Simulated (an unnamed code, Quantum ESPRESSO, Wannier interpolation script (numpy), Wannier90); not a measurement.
# 1T MoBr2 monolayer: anomalous Hall and Nernst conductivities from Wannier functions, part 2 of 3

Wanted: a Wannier model of 1T MoBr2 monolayer with spin–orbit coupling, checked against the run, and its Hall response.

Quantum ESPRESSO and Wannier90; PBE, plane waves, spinors with spin–orbit coupling; Wannier interpolation.

So far. Step 4 (The state with spin–orbit coupling): The run ends ferromagnetic, in the typed pattern.

## (8) Wannier90

Level of this step: PBE plane-wave DFT on spinors with spin-orbit coupling, PseudoDojo norm-conserving fully relativistic potentials; Wannier functions (Wannier90).

The subspace is chosen for smoothness across the zone with the frozen states kept; with no localisation steps the functions are the projections of the trial orbitals on that subspace.

File w.win:

```
num_wann = 28
num_bands = 94
exclude_bands = 1-8
dis_win_max = 18.63
dis_froz_max = 3.41
dis_num_iter = 100
dis_conv_tol = 1e-7
dis_mix_ratio = 0.8
num_iter = 0
conv_tol = 1e-6
conv_window = 4
num_print_cycles = 50
guiding_centres = true
spinors = true
spn_formatted = true
write_u_matrices = true
begin projections
f=-0.000000,-0.000000,0.500000:s;d
f=0.333333,0.666667,0.595467:s;p
f=0.666667,0.333333,0.404533:s;p
end projections
begin unit_cell_cart
ang
 3.71796787 0.00000000 0.00000000
 -1.85898393 3.21985462 -0.00000000
 0.00000000 -0.00000000 16.16000000
end unit_cell_cart
begin atoms_frac
Mo -0.00000000 -0.00000000 0.50000000
Br 0.33333333 0.66666667 0.59546719
Br 0.66666667 0.33333333 0.40453281
end atoms_frac
mp_grid = 4 4 1
begin kpoints
 0.0000000000 0.0000000000 0.0000000000
 0.0000000000 0.2500000000 0.0000000000
 0.0000000000 0.5000000000 0.0000000000
 ... (the rest of the uniform mesh)
end kpoints
```

On the command line:

```bash
OMP_NUM_THREADS=1 mpirun -n 4 wannier90.x w > wannier90.out
```

Log:

```text
[excerpt: banners, tables of k-points and intermediate centres left out]
                                    SYSTEM
                                    ------
                              Lattice Vectors (Ang)
                    a_1     3.717968   0.000000   0.000000
                    a_2    -1.858984   3.219855  -0.000000
                    a_3     0.000000  -0.000000  16.160000
                   Unit Cell Volume:     193.45647  (Ang^3)
                        Reciprocal-Space Vectors (Ang^-1)
                    b_1     1.689951   0.975694   0.000000
                    b_2    -0.000000   1.951388   0.000000
                    b_3    -0.000000   0.000000   0.388811
 *----------------------------------------------------------------------------*
 |   Site       Fractional Coordinate          Cartesian Coordinate (Ang)     |
 +----------------------------------------------------------------------------+
 | mo   1   0.00000   0.00000   0.50000   |    0.00000  -0.00000   8.08000    |
 | br   1   0.33333   0.66667   0.59547   |   -0.00000   2.14657   9.62275    |
 | br   2   0.66667   0.33333   0.40453   |    1.85898   1.07328   6.53725    |
 *----------------------------------------------------------------------------*
                                ------------
                                K-POINT GRID
                                ------------
             Grid size =  4 x  4 x  1      Total points =   16
 *---------------------------------- MAIN ------------------------------------*
 |  Number of Wannier Functions               :                28             |
 |  Number of Objective Wannier Functions     :                28             |
[... cut ...]
 | Iter  Delta Spread     RMS Gradient      Spread (Ang^2)            |<-- CONV
 +--------------------------------------------------------------------+<-- CONV
 Initial State
      0     0.431E+02     0.0000000000       43.0932815740             <-- CONV
 Final State
  WF centre and spread    1  (  0.000000, -0.000000,  8.080000 )     3.17241408
  WF centre and spread    2  (  0.000000,  0.000000,  8.080000 )     2.88994935
  WF centre and spread    3  ( -0.000000,  0.000000,  8.080000 )     1.34739035
  WF centre and spread    4  ( -0.000000, -0.000000,  8.080000 )     1.57261637
  WF centre and spread    5  ( -0.000000, -0.000000,  8.080000 )     1.40127607
  WF centre and spread    6  (  0.000000, -0.000000,  8.080000 )     1.51450690
  WF centre and spread    7  ( -0.000000,  0.000000,  8.080000 )     1.40127145
  WF centre and spread    8  (  0.000000,  0.000000,  8.080000 )     1.51450197
  WF centre and spread    9  ( -0.000000,  0.000000,  8.080000 )     1.40098706
  WF centre and spread   10  (  0.000000, -0.000000,  8.080000 )     1.58979748
  WF centre and spread   11  ( -0.000000,  0.000000,  8.080000 )     1.40098661
  WF centre and spread   12  (  0.000000,  0.000000,  8.080000 )     1.58979662
  WF centre and spread   13  ( -0.000017,  2.146579,  9.617792 )     0.93270016
  WF centre and spread   14  ( -0.000017,  2.146579,  9.618014 )     0.92783925
  WF centre and spread   15  ( -0.000000,  2.146570,  9.647005 )     1.63357993
  WF centre and spread   16  ( -0.000000,  2.146570,  9.648966 )     1.53218594
  WF centre and spread   17  (  0.000016,  2.136026,  9.608988 )     1.53739745
  WF centre and spread   18  (  0.000016,  2.134285,  9.619723 )     1.52388793
  WF centre and spread   19  ( -0.000000,  2.157495,  9.608988 )     1.53740565
  WF centre and spread   20  ( -0.000000,  2.159291,  9.619723 )     1.52389748
  WF centre and spread   21  (  1.859001,  1.073275,  6.542208 )     0.93270016
  WF centre and spread   22  (  1.859001,  1.073275,  6.541986 )     0.92783926
  WF centre and spread   23  (  1.858984,  1.073285,  6.512995 )     1.63357992
  WF centre and spread   24  (  1.858984,  1.073285,  6.511034 )     1.53218595
  WF centre and spread   25  (  1.858968,  1.083828,  6.551011 )     1.53739734
  WF centre and spread   26  (  1.858968,  1.085570,  6.540277 )     1.52388788
  WF centre and spread   27  (  1.858984,  1.062360,  6.551012 )     1.53740551
  WF centre and spread   28  (  1.858984,  1.060564,  6.540277 )     1.52389747
  Sum of centres and spreads ( 14.871872, 25.758837,226.239999 )    43.09328159
         Spreads (Ang^2)       Omega I      =    34.426828910
        ================       Omega D      =     0.019005131
                               Omega OD     =     8.647447533
    Final Spread (Ang^2)       Omega Total  =    43.093281574
 Writing checkpoint file w.chk... done
 *---------------------------------------------------------------------------*
 |                               PLOTTING                                    |
 *---------------------------------------------------------------------------*
 All done: wannier90 exiting
```

Hardware: 4 MPI ranks of Arm Neoverse V2, shared host.

Numbers from this step:

```
gauge-invariant spread : 34.43 Å²
diagonal spread        : 0.01901 Å²
off-diagonal spread    : 8.647 Å²
total spread           : 43.09 Å²
```

## (9) Check of the interpolation

Before any sum the model is held against the path.

File w.win:

```
(the same file with)
geninterp = true
```

On the command line:

```bash
OMP_NUM_THREADS=1 postw90.x w > geninterp.out
```

Log:

```text
[excerpt: banners, tables of k-points and intermediate centres left out]
                                    SYSTEM
                                    ------
                              Lattice Vectors (Ang)
                    a_1     3.717968   0.000000   0.000000
                    a_2    -1.858984   3.219855  -0.000000
                    a_3     0.000000  -0.000000  16.160000
                   Unit Cell Volume:     193.45647  (Ang^3)
                        Reciprocal-Space Vectors (Ang^-1)
                    b_1     1.689951   0.975694   0.000000
                    b_2    -0.000000   1.951388   0.000000
                    b_3    -0.000000   0.000000   0.388811
 *----------------------------------------------------------------------------*
 |   Site       Fractional Coordinate          Cartesian Coordinate (Ang)     |
 +----------------------------------------------------------------------------+
 | mo   1   0.00000   0.00000   0.50000   |    0.00000  -0.00000   8.08000    |
 | br   1   0.33333   0.66667   0.59547   |   -0.00000   2.14657   9.62275    |
 | br   2   0.66667   0.33333   0.40453   |    1.85898   1.07328   6.53725    |
 *----------------------------------------------------------------------------*
 *-------------------------------- POSTW90 -----------------------------------*
 |  Number of Wannier Functions               :                28             |
 |  Number of electrons per state             :                 1             |
 |  Scissor shift applied to conduction bands :             0.000             |
 |  Number of valence bands                   :       not defined             |
 |  Fermi energy (eV)                         :             0.000             |
 |  Output verbosity (1=low, 5=high)          :                 1             |
[... cut ...]
 *----------------------------------------------------------------------------*
 *----------------------------------------------------------------------------*
 *------------------------Generic Band Interpolation--------------------------*
 |  Compute Properties at given k-points      :                 T             |
 |  Calculate band gradients                  :                 F             |
 |  Write data into a single file             :                 T             |
 *----------------------------------------------------------------------------*
 *---------------------------------- K-MESH ----------------------------------*
 +----------------------------------------------------------------------------+
 |                    Distance to Nearest-Neighbour Shells                    |
 |                    ------------------------------------                    |
 |          Shell             Distance (Ang^-1)          Multiplicity         |
 |          -----             -----------------          ------------         |
 +----------------------------------------------------------------------------+
 | The b-vectors are chosen automatically                                     |
 | The following shells are used:                       1,  2                 |
 +----------------------------------------------------------------------------+
 |                        Shell   # Nearest-Neighbours                        |
 |                        -----   --------------------                        |
 |                          1               2                                 |
 |                          2               6                                 |
 +----------------------------------------------------------------------------+
 | Completeness relation is fully satisfied [Eq. (B1), PRB 56, 12847 (1997)]  |
 +----------------------------------------------------------------------------+
 |                  b_k Vectors (Ang^-1) and Weights (Ang^2)                  |
 |                  ----------------------------------------                  |
 |            No.         b_k(x)      b_k(y)      b_k(z)        w_b           |
 |            ---        --------------------------------     --------        |
 +----------------------------------------------------------------------------+
 |                           b_k Directions (Ang^-1)                          |
 |                           -----------------------                          |
 |            No.           x           y           z                         |
 |            ---        --------------------------------                     |
 +----------------------------------------------------------------------------+
 Reading restart information from file w.chk :
 written on   at 22:59:26 ... done
 *---------------------------------------------------------------------------*
 |                      Generic Band Interpolation routines                  |
 *---------------------------------------------------------------------------*
 |                                All done.                                  |
 *---------------------------------------------------------------------------*
 *===========================================================================*
 *===========================================================================*
 All done: postw90 exiting
```

Wannier model against the run's bands. Electronic bands along the path, in eV, zero at the Fermi level; # counts the bands kept:

```tsv
point	#11	#12	#13	#14	#15	#16	#17	#18
Γ	-1.58	-1.57	-1.28	-0.28	-0.27	0.05	1.02	1.15
halfway	-1.83	-0.88	-0.71	-0.58	0.55	0.68	0.74	1.10
M	-2.16	-1.03	-0.57	-0.32	1.08	1.31	1.40	1.82
halfway	-1.60	-0.62	-0.51	-0.38	0.95	1.08	1.16	1.69
K	-1.08	-0.78	-0.65	0.53	0.60	0.73	1.27	1.30
halfway	-1.43	-1.19	-0.48	-0.07	-0.01	0.83	1.01	1.12
Γ	-1.58	-1.57	-1.28	-0.28	-0.27	0.05	1.02	1.15
```

The same for DFT:

```tsv
point	#11	#12	#13	#14	#15	#16	#17	#18
Γ	-1.58	-1.57	-1.28	-0.28	-0.27	0.05	1.02	1.15
M	-2.16	-1.03	-0.57	-0.32	1.08	1.31	1.40	1.82
K	-1.08	-0.77	-0.63	0.50	0.61	0.73	1.26	1.27
Γ	-1.58	-1.57	-1.28	-0.28	-0.27	0.05	1.02	1.15
```

Numbers from this step:

```
miss along the path near the Fermi energy, r.m.s.  : 0.0174 eV
miss along the path near the Fermi energy, largest : 0.0765 eV
```

## (10) Hall conductivity by postw90

postw90 sums the same curvature point by point at zero temperature, here on a coarse mesh as a check of size and sign.

File w.win:

```
(the same file with)
berry = true
berry_task = ahc
berry_kmesh = 48 48 1
berry_curv_adpt_kmesh = 5
berry_curv_adpt_kmesh_thresh = 100
fermi_energy_min = 0.2672
fermi_energy_max = 2.2672
fermi_energy_step = 0.1
```

On the command line:

```bash
OMP_NUM_THREADS=1 mpirun -n 4 postw90.x w > ahc.out
```

Log:

```text
[excerpt: banners, tables of k-points and intermediate centres left out]
                                    SYSTEM
                                    ------
                              Lattice Vectors (Ang)
                    a_1     3.717968   0.000000   0.000000
                    a_2    -1.858984   3.219855  -0.000000
                    a_3     0.000000  -0.000000  16.160000
                   Unit Cell Volume:     193.45647  (Ang^3)
                        Reciprocal-Space Vectors (Ang^-1)
                    b_1     1.689951   0.975694   0.000000
                    b_2    -0.000000   1.951388   0.000000
                    b_3    -0.000000   0.000000   0.388811
 *----------------------------------------------------------------------------*
 |   Site       Fractional Coordinate          Cartesian Coordinate (Ang)     |
 +----------------------------------------------------------------------------+
 | mo   1   0.00000   0.00000   0.50000   |    0.00000  -0.00000   8.08000    |
 | br   1   0.33333   0.66667   0.59547   |   -0.00000   2.14657   9.62275    |
 | br   2   0.66667   0.33333   0.40453   |    1.85898   1.07328   6.53725    |
 *----------------------------------------------------------------------------*
 *-------------------------------- POSTW90 -----------------------------------*
 |  Number of Wannier Functions               :                28             |
 |  Number of electrons per state             :                 1             |
 |  Scissor shift applied to conduction bands :             0.000             |
 |  Number of valence bands                   :       not defined             |
 |  Fermi energy     :      21 steps from    0.267 to    2.267 eV             |
 |  Output verbosity (1=low, 5=high)          :                 1             |
[... cut ...]
 ==========    -0.0038     0.0257   195.0376
 Fermi energy (ev):    1.2672
  Points triggering refinement:    0( 0.00%)
 AHC (S/cm)       x          y          z
 ==========     0.0010     0.0167    78.5328
 Fermi energy (ev):    1.3672
  Points triggering refinement:    0( 0.00%)
 AHC (S/cm)       x          y          z
 ==========    -0.0027     0.0155    17.6948
 Fermi energy (ev):    1.4672
  Points triggering refinement:    0( 0.00%)
 AHC (S/cm)       x          y          z
 ==========     0.0042     0.0024   -26.0180
 Fermi energy (ev):    1.5672
  Points triggering refinement:    0( 0.00%)
 AHC (S/cm)       x          y          z
 ==========    -0.0014    -0.0041   -44.9197
 Fermi energy (ev):    1.6672
  Points triggering refinement:    0( 0.00%)
 AHC (S/cm)       x          y          z
 ==========    -0.0190    -0.0227   -60.8540
 Fermi energy (ev):    1.7672
  Points triggering refinement:    0( 0.00%)
 AHC (S/cm)       x          y          z
 ==========    -0.0064    -0.0226   -42.5621
 Fermi energy (ev):    1.8672
  Points triggering refinement:    2( 0.09%)
 AHC (S/cm)       x          y          z
 ==========    -0.0008    -0.0317   -55.6153
 Fermi energy (ev):    1.9672
  Points triggering refinement:    6( 0.26%)
 AHC (S/cm)       x          y          z
 ==========    -0.0064    -0.0270  -136.9856
 Fermi energy (ev):    2.0672
  Points triggering refinement:    0( 0.00%)
 AHC (S/cm)       x          y          z
 ==========    -0.0289    -0.0881  -129.2761
 Fermi energy (ev):    2.1672
  Points triggering refinement:   28( 1.22%)
 AHC (S/cm)       x          y          z
 ==========     0.0123    -0.1020   266.1488
 Fermi energy (ev):    2.2672
  Points triggering refinement:    0( 0.00%)
 AHC (S/cm)       x          y          z
 ==========     0.0188     0.0235  -227.3009
 *===========================================================================*
 *===========================================================================*
 All done: postw90 exiting
```

T = 0 K, mesh [48, 48, 1]. Anomalous Hall conductivity, xy against shift of the Fermi energy, zero at the Fermi energy typed for the model:

```tsv
shift of the Fermi energy (eV)	anomalous Hall conductivity, xy (e²/h)
-1.000	-0.034
-0.900	0.041
-0.800	0.234
-0.700	0.431
-0.600	0.821
-0.500	0.394
-0.400	-0.025
-0.300	0.005
-0.200	0.044
-0.100	0.813
0.000	0.327
0.100	0.074
0.200	-0.108
0.300	-0.187
0.400	-0.254
0.500	-0.178
0.600	-0.232
0.700	-0.571
0.800	-0.539
0.900	1.11
1.000	-0.948
```

The scan is centred on the Fermi energy typed for the model. At zero temperature and on this coarse mesh it is a rough check: at zero shift it gives 0.327 against 0.301 from the script's dense sum.

[end of part 2 of 3]

[Logs and program files are shortened in this print: banners, set-up blocks, solver, clock and traceback lines can be left out without a mark of their own.]

[Logs are printed without paths, hosts, clocks, repeated set-up lines and the standing remarks that a program may print on its own settings, such as how far it seeks lower states.]

[Hosts, paths, dates, database ids (printed as entryN), source tags and the programs' standing remarks are cut or masked in the printed files.]

[Where a cell is said to come from a database of computed structures, the database is the Materials Project.]

[Lattice constants of own cells that a recipe calls measured were typed without a cited source.]

[This study's Quantum ESPRESSO runs used version 7.5.]
